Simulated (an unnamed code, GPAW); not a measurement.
# Geometry or basis: what sets the conductance of a Ti chain with an Ag atom bridging one bond, part 2 of 4

Aim: the conductance of a Ti chain with an Ag atom bridging one bond after relaxation, and whether geometry, basis or functional moves it most.

GPAW 26.7.0 and the unnamed code; unnamed-code plane waves; relaxation of the junction with the lead ends held; PAW set soft_1 (the session's first sound run).

So far. Step 2 (Relaxing the atoms): The relaxation lowered the energy of the cell by 2.09 eV.

## (3) Plane-wave reference (PBE)

Plane waves give the reference curve, free of the bias of atom-centred orbitals.

This step: unnamed-code plane waves; Landauer transmission by layers, zero bias; PAW set soft_1 (unnamed code).

Contents of input.yaml:

```yaml
crystal:
  lattice:
    - [9.0, 0.0, 0.0]
    - [0.0, 9.0, 0.0]
    - [0.0, 0.0, 37.0]
  atoms:
    - { symbol: Ti, position: [0.5, 0.5, 0.0310810811] }
    - { symbol: Ti, position: [0.5, 0.5, 0.0932432432] }
    - { symbol: Ti, position: [0.5, 0.5, 0.1554054054] }
    - { symbol: Ti, position: [0.5, 0.5, 0.2175675676] }
    - { symbol: Ti, position: [0.5, 0.5, 0.2797297297] }
    - { symbol: Ti, position: [0.5, 0.5, 0.3418918919] }
    - { symbol: Ti, position: [0.600819718, 0.6013228593, 0.3904648066] }
    - { symbol: Ti, position: [0.4906689097, 0.4891590776, 0.4281134291] }
    - { symbol: Ag, position: [0.6499286761, 0.6484335116, 0.4757980995] }
    - { symbol: Ti, position: [0.4609456175, 0.4608125547, 0.5124782034] }
    - { symbol: Ti, position: [0.502778418, 0.5012928374, 0.5620012307] }
    - { symbol: Ti, position: [0.5, 0.5, 0.6581081081] }
    - { symbol: Ti, position: [0.5, 0.5, 0.7202702703] }
    - { symbol: Ti, position: [0.5, 0.5, 0.7824324324] }
    - { symbol: Ti, position: [0.5, 0.5, 0.8445945946] }
    - { symbol: Ti, position: [0.5, 0.5, 0.9067567568] }
    - { symbol: Ti, position: [0.5, 0.5, 0.9689189189] }
kpoints:
  mp_grid: { grid: [1, 1, 2] }
hamiltonian:
  xc: pbe
  pseudopotentials: { kind: paw, paw: { folder: soft_1 } }
scf:
  occupations: { method: fermi_dirac, width: 0.1 }
output:
  transmission:
    leads: [[0, 1]]
    e_range: [-2, 2]
    de: 0.025
    kmesh: [1, 1]
    reduced_basis: true
  write_potential: true
  write_density: true
  volumetric_format: npy
  elf: true
```

Started as:

```console
> dft run input.yaml --threads 4 --pin off --max-ram 8192MiB --backend cpu --events-out ev --progress --plain --runs-dir out
```

Numbers of over 12 decimals in the logs are rounded to 6 here.

Output:

```text
[...]
Crystal: 17 atoms, lattice volume = 2997.000 Å³
Basis set: ecut = 420 eV, 58559 PW (Γ)
Bands: 127, of which v1, the nominal top of the filled ones, is band 106 counted from 1 (105 counted from 0)
Symmetry: 1 space group operations
[...]
k-points: 2
[...]
SCF iter   1: F=—  HF=-47562.853307 eV  |F-HF|=—  |Δ(HF+E_count)|=         —  Δρ=5.39e-2  dr2=2.59e2  ethr=3.10e-3  ⟨swp⟩=6.0  Hψ=874  notcnv=0
[...]
SCF iter  19: F=-47529.008722 eV  HF=-47529.008722 eV  |F-HF|=5.67e-8  |Δ(HF+E_count)|=   5.21e-9  Δρ=9.45e-7  dr2=7.17e-8  ethr=4.74e-11  ⟨swp⟩=5.5  Hψ=720  notcnv=0
SCF 1 converged in 19 iterations: F = -47529.008722 eV  dr2 = 7.17e-8
[...]
transmission: 46 of 276 steps passed
transmission: 92 of 276 steps passed
[...]
transmission: 276 of 276 steps passed
WARN: The output density's exchange-correlation potential varies sharply where the density is thin. Do not read a vacuum level from v_tot or v_xc, or from such a field of the output density. On a cell that repeats whose density bears no net charge and no dipole along the vacuum's axis use v_es (v_loc + v_h of the components); under efield.dipole_correction with no amplitude use v_es + v_field, which holds any externa [...]
SCF converged after 19 iterations
Free energy (F): -47529.008722 eV
[...]
Internal energy: -47527.212554 eV  (E = F + TS)
E sigma→0 (E₀):  -47528.110638 eV
Entropy (-TS):   -1.796168 eV (-105.657 meV/atom)
Fermi energy:    -1.673206 eV
[...]
--- Band table (eV) ---
  k-point 0: bands = [... 102 lower, -1.7128, -1.6796, -1.6658, -1.6416, -1.6279, -1.6056, -1.5965, -1.5409, ... 38 higher]
  k-point 1: bands = [... 102 lower, -1.7187, -1.6791, -1.6784, -1.6592, -1.6276, -1.5988, -1.5926, -1.5233, ... 38 higher]
--- Transmission ---
  basis      : 717 plane waves across, 46 finite elements along
  points     : 1, standing for a mesh of 1 x 1
  filling    : by the input's occupations and mesh, since the crystals that have channels conduct as metals do. If one of these is a semiconductor, that mesh has misplaced its level
  energies   : 161 from -2.000000 to 2.000000 eV about the Fermi level, 0.025000 eV apart; the leads are filled to 0.000000 eV, and channels, transmission and decay are at 0.000000 eV
  crystal 0  : Ti1, at the sites [0, 1], period 2.3000 Å, over 27.60 Å; its Hamiltonian steps by up to 16.8 meV
    offset         : up to 0.0000 Å between an atom of the period and one for which it stands
    filled         : 26.8 meV under the level at which it is neutral
    channels       : 6.000000e0 a spin
    conductance    : 4.9466e14 S/m² at 300 K; may be off by some 0.5 % by where its bands' edges are placed, 8.1 % from the distance to neutral
  junction   : crystal 0 to crystal 0, 0.70 to 35.40 Å
    transmission   : 5.772173e-1 a spin
    error estimate : 2.826385e-4 a spin from the reduction of the transverse basis, at the most 4.465875e-3 at 0.550000 eV
    conductance    : 6.0032e13 S/m² at 300 K (5.9923e13 on every other energy)
    error estimate : 0.2 % from the energy spacing and 5.6 % from band edges of the leads and from resonances (wavevectors taken as independent; lower de), 0.4 % from the reduction of the transverse basis, 10.4 % from the steps of its leads' Hamiltonians or their offsets (lay more layers), 8.1 % from the distance to neutral
    resistance     : 1.4638e-2 Ω µm² beyond half of each lead's own
```

The job ended after 6.9 min (4 threads of Arm Neoverse V1, shared host; peak memory 4.6 GiB; 12 min of CPU time).

Reading the cycles: dr2 is the Hartree energy of the density residual (eV), the measure of convergence; HF is the Harris–Foulkes estimate of the energy, which meets the free energy F at convergence.

This step gave:

- free energy: -47529.0087 eV
- lead level: 0 eV from the Fermi level
- transmission at the Fermi level (one spin): 0.5772
- open channels of the lead at the Fermi level (one spin): 6
- step of the potential along the lead: 16.8 meV
- offset of the lead: 0 Å
- filling of the lead less its bulk value, in size: 26.8 meV
- conductance: 0.6276 G₀

One spin. Table of transmission, zone mean by energy, zero at the Fermi level:

```tsv
energy (eV)	transmission, zone mean
-2.000	0.0318
-1.800	0.0480
-1.600	0.0307
-1.400	0.553
-1.200	0.660
-1.000	0.783
-0.825	1.79
-0.800	1.20
-0.600	1.00
-0.400	0.887
-0.200	0.636
0.000	0.577
0.200	1.38
0.400	0.640
0.575	1.03
0.600	1.01
0.800	0.497
1.000	0.459
1.200	0.636
1.400	0.657
1.575	1.00
1.600	0.967
1.800	0.777
1.875	1.00
2.000	0.732
```

One spin. The open channels, zone mean by energy, zero at the Fermi level:

energy (eV), open channels, zone mean and a bar from the least value:
```
   -2.000       1.00 
   -1.800       1.00 
   -1.600       1.00 
   -1.400       1.00 
   -1.200       3.00 #########
   -1.000       3.00 #########
   -0.800       4.00 #############
   -0.600       4.00 #############
   -0.400       4.00 #############
   -0.200       4.00 #############
    0.000       6.00 #####################
    0.200       6.00 #####################
    0.400       6.00 #####################
    0.600       6.00 #####################
    0.800       6.00 #####################
    1.000       8.00 ##############################
    1.200       4.00 #############
    1.400       4.00 #############
    1.600       4.00 #############
    1.800       2.00 ####
    2.000       2.00 ####
```

Crystal 0, spin -, k parallel (0, 0); distinct values, listed up to 1.5 1/Å. Im kz of the slowest decaying states against energy, zero at the Fermi level:

```tsv
energy (eV)	decay 1 (Å⁻¹)	decay 2 (Å⁻¹)	decay 3 (Å⁻¹)	decay 4 (Å⁻¹)
-2.0000	0.427	0.427	0.483	0.913
-1.7500	0.345	0.346	0.416	0.861
-1.5000	0.233	0.233	0.338	0.805
-1.2500	0.239	0.742	0.752	0.908
-1.0000	0.0552	0.670	0.680	0.868
-0.7500	0.586	0.597	0.825	0.825
-0.5000	0.482	0.494	0.779	0.779
-0.2500	0.339	0.354	0.729	0.729
0.0000	0.674	0.674	0.901	1.05
0.2500	0.611	0.612	0.863	1.01
0.5000	0.536	0.536	0.823	0.978
0.7500	0.432	0.432	0.781	0.940
1.0000	0.737	0.900	1.06	1.06
1.2500	0.277	0.277	0.690	0.859
1.5000	0.316	0.316	0.639	0.816
1.7500	0.220	0.223	0.331	0.331
2.0000	0.333	0.333	0.373	0.374
```

Crystal 0, spin -, k parallel (0, 0). Table of Re kz of states that move upwards by energy, zero at the Fermi level; 7 of 8 lines:

```tsv
energy (eV)	channel 1 (Å⁻¹)	channel 2 (Å⁻¹)	channel 3 (Å⁻¹)	channel 4 (Å⁻¹)	channel 5 (Å⁻¹)	channel 6 (Å⁻¹)	channel 7 (Å⁻¹)
-2.000	0.289	-	-	-	-	-	-
-1.800	0.343	-	-	-	-	-	-
-1.600	0.392	-	-	-	-	-	-
-1.400	0.438	-	-	-	-	-	-
-1.200	-1.20	-1.20	0.482	-	-	-	-
-1.000	-1.08	-1.08	0.524	-	-	-	-
-0.800	-0.988	-0.988	0.197	0.566	-	-	-
-0.600	-0.914	-0.913	0.282	0.606	-	-	-
-0.400	-0.847	-0.846	0.344	0.646	-	-	-
-0.200	-0.784	-0.784	0.396	0.685	-	-	-
0.000	-0.723	-0.723	0.0356	0.102	0.441	0.723	-
0.200	-0.661	-0.661	0.331	0.343	0.482	0.761	-
0.400	-0.597	-0.597	0.476	0.483	0.519	0.798	-
0.600	-0.526	-0.526	0.553	0.594	0.600	0.835	-
0.800	-0.435	-0.435	0.586	0.703	0.708	0.871	-
1.000	-0.168	-0.157	0.0361	0.0680	0.617	0.810	0.814
1.200	0.647	0.922	0.925	0.942	-	-	-
1.400	0.677	0.978	1.05	1.05	-	-	-
1.600	0.706	1.01	1.26	1.27	-	-	-
1.800	0.734	1.05	-	-	-	-	-
2.000	0.762	1.09	-	-	-	-	-
```

The electrostatic potential energy of an electron (with the applied field's), less the Fermi level, planar mean oscillates, so the rows of the table below give means over windows of 2.37 Å about each position, cut where the curve ends. Its first 14 maxima inside the range that stand out by 2 % of the span (Å: eV): 2.4: 3.06, 4.6: 3.07, 7.0: 3.06, 9.2: 3.06, 11.5: 3.08, 13.6: 2.36, 15.1: 1.55, 16.7: 2.39, 19.8: 2.71, 22.5: 3.39, 25.5: 3.18, 27.8: 3.05, 30.0: 3.08, 32.4: 3.07. Its first 14 minima: 1.2: 1.64, 3.4: 1.65, 5.8: 1.64, 8.0: 1.65, 10.4: 1.61, 12.7: 1.62, 14.7: 1.48, 15.7: 1.41, 18.8: 1.52, 20.9: 1.66, 24.3: 1.56, 26.6: 1.69, 29.0: 1.64, 31.2: 1.65.

The electrostatic potential energy of an electron (with the applied field's), less the Fermi level, planar mean by z; means over each step:

```tsv
z (Å)	electrostatic potential energy of an electron (with the applied field's), less the Fermi level, planar mean (eV)
1.19	2.37
3.56	2.37
5.93	2.36
8.29	2.36
10.67	2.35
13.04	2.02
15.41	1.60
17.77	1.90
20.14	2.07
22.52	3.04
24.89	2.35
27.25	2.36
29.62	2.34
32.00	2.34
34.37	2.33
36.74	2.13
```

The valence density, planar mean oscillates, so the rows of the table below give means over windows of 2.22 Å about each position, cut where the curve ends. Its first 14 maxima inside the range that stand out by 2 % of the span (Å: e/Å³): 1.2: 0.135, 3.4: 0.135, 5.8: 0.135, 8.0: 0.134, 10.4: 0.134, 12.7: 0.138, 14.5: 0.147, 15.8: 0.147, 17.6: 0.248, 18.9: 0.142, 20.9: 0.135, 24.4: 0.133, 26.6: 0.135, 29.0: 0.134. Its first 14 minima: 2.4: 0.0207, 4.6: 0.0206, 7.0: 0.0206, 9.2: 0.0207, 11.5: 0.0207, 13.5: 0.0325, 15.1: 0.0593, 16.7: 0.0393, 18.4: 0.0764, 19.8: 0.0362, 22.5: 0.00690, 25.5: 0.0221, 27.8: 0.0203, 30.0: 0.0208.

The valence density, planar mean by z; means over each step:

z (Å), valence density, planar mean (e/Å³) and a bar from the least value:
```
     1.11      0.066 ##########
     3.33      0.066 ##########
     5.55      0.066 ##########
     7.77      0.066 ##########
     9.99      0.066 ##########
    12.21      0.067 ##########
    14.43      0.085 #################
    16.65      0.123 ##############################
    18.87      0.104 #######################
    21.09      0.064 #########
    23.31      0.038 
    25.53      0.063 #########
    27.75      0.062 ########
    29.97      0.062 #########
    32.19      0.062 #########
    34.41      0.063 #########
    36.63      0.083 ################
```

Valence density in the ca plane at fractional y = 0.489, with atoms of Ti within 0.2 Å of it. It is the smooth field of the valence electrons, not physical close to the nuclei.

Values in units of 1e0 e/Å³, 13 rows by 16 columns, each cell a mean:
```
0.0 0.0 0.0 0.0 0.0 0.0 0.0 0.0 0.0 0.0 0.0 0.0 0.0 0.0 0.0 0.0
0.0 0.0 0.0 0.0 0.0 0.0 0.0 0.0 0.0 0.0 0.0 0.0 0.0 0.0 0.0 0.0
0.0 0.0 0.0 0.0 0.0 0.0 0.0 0.0 0.0 0.0 0.0 0.0 0.0 0.0 0.0 0.0
0.0 0.0 0.0 0.0 0.0 0.1 0.1 0.1 0.1 0.1 0.0 0.0 0.0 0.0 0.0 0.0
0.1 0.1 0.1 0.1 0.2 0.2 0.3 0.2 0.1 0.1 0.1 0.1 0.1 0.0 0.0 0.1
0.6 2.5 1.4 1.3 2.5 0.4 0.8 2.3 0.2 0.2 0.6 1.0 3.1 0.2 0.1 2.5
1.3 6.4 3.5 3.5 6.3 0.3 1.9 8.2 0.4 0.8 5.8 2.7 7.4 0.3 0.2 6.3
0.4 1.1 0.7 0.7 1.1 0.1 0.5 2.1 0.2 0.6 4.0 0.9 1.1 0.1 0.1 1.1
0.1 0.1 0.1 0.1 0.0 0.0 0.0 0.1 0.1 0.1 0.2 0.1 0.1 0.0 0.0 0.0
0.0 0.0 0.0 0.0 0.0 0.0 0.0 0.0 0.0 0.0 0.0 0.0 0.0 0.0 0.0 0.0
0.0 0.0 0.0 0.0 0.0 0.0 0.0 0.0 0.0 0.0 0.0 0.0 0.0 0.0 0.0 0.0
0.0 0.0 0.0 0.0 0.0 0.0 0.0 0.0 0.0 0.0 0.0 0.0 0.0 0.0 0.0 0.0
0.0 0.0 0.0 0.0 0.0 0.0 0.0 0.0 0.0 0.0 0.0 0.0 0.0 0.0 0.0 0.0
```
Columns run along c (16.0 Å, from fractional 0.24 to 0.67 of the cell), rows up along a (9.0 Å). Atoms in or near the plane, at fractional coordinates: Ti at (0.28, 0.50), Ti at (0.34, 0.50), Ti at (0.43, 0.49), Ti at (0.56, 0.50), Ti at (0.66, 0.50).

Electrostatic potential energy in the ca plane at fractional y = 0.489, with atoms of Ti within 0.2 Å of it. With pseudopotentials it is smooth inside the atoms' cores, unlike the true potential.

Ten even steps from '0' (-42 eV) to '9' (2 eV), each cell a mean:
```
99999999999999999999999999999999999999999999
99999999999999999999999999999999999999999999
99999999999999999999999999999999999999999999
99999999999999999999999999999999999999999999
99999999999999999999999999999999999999999999
99999999999999999999999999999999999999999999
99999999999999999999999999999999999999999999
99999999999999988899999999999999999999999999
89988889988888877888889999999999878899999888
78864368874357877775568999988888534689998753
37620026740015787631026899854465100379998410
16510004620003788610004898620033000169997300
26610015630003898610004898500013000269998300
58742147862136899731127898510025422589998631
88886678987678999875578999742358877899999876
99998899998889999988889999877789999999999988
99999999999999999999999999998999999999999999
99999999999999999999999999999999999999999999
99999999999999999999999999999999999999999999
99999999999999999999999999999999999999999999
99999999999999999999999999999999999999999999
99999999999999999999999999999999999999999999
99999999999999999999999999999999999999999999
99999999999999999999999999999999999999999999
```
Columns run along c (16.0 Å, from fractional 0.24 to 0.67 of the cell; values clipped at the 3rd and 97th percentile), rows up along a (9.0 Å). Atoms in or near the plane, at fractional coordinates: Ti at (0.28, 0.50), Ti at (0.34, 0.50), Ti at (0.43, 0.49), Ti at (0.56, 0.50), Ti at (0.66, 0.50).

ELF in the ca plane at fractional y = 0.489, with atoms of Ti within 0.2 Å of it. It is the smooth field of the valence electrons, not physical close to the nuclei.

Ten even steps from '0' (0.00) to '9' (0.80), each cell a mean:
```
00000000000000000000000000000000000000000000
00000000000000000000000000000000000000000000
00000000011111000000000000000000000000000000
11100001122332100001111111110000000000000001
23210012234443100012222222111111100001111111
35421123445664200124432222222223210012332212
46631135655665200135543333222344210124554212
47631026643465210246543333333465200125775211
26520014521134311344323433333464100125884100
24324433323443322344311343211243345314873234
53368873248884232258861243123434788623862488
62378873258785343378884242378743778733852587
63378873258884365378884342488852788733852588
43346753446762376248873463489863566313862367
25521114632111487212433673256544421014873111
37630026851001587200014784111137741014774100
57741136863102476300025875100148974213554211
46631135653111344200125664100269985212332212
34421123432101122100013442100258985211111112
12210011211000011000011221000247764100000001
01000000000000000000000000000124542100000000
00000000000000000000000000000011211000000000
00000000000000000000000000000000000000000000
00000000000000000000000000000000000000000000
```
Columns run along c (16.0 Å, from fractional 0.24 to 0.67 of the cell), rows up along a (9.0 Å). Atoms in or near the plane, at fractional coordinates: Ti at (0.28, 0.50), Ti at (0.34, 0.50), Ti at (0.43, 0.49), Ti at (0.56, 0.50), Ti at (0.66, 0.50).

The largest of the program's own error estimates on the conductance is 10 %. T at the Fermi level is 0.577 of 6 open channels a spin.

(Continued in part 3 of 4.)

[Logs are printed without paths, hosts, clocks, repeated set-up lines and the standing remarks that a program may print on its own settings, such as how far it seeks lower states.]

[Hosts, paths, dates, database ids (printed as entryN), source tags and the programs' standing remarks are cut or masked in the printed files.]
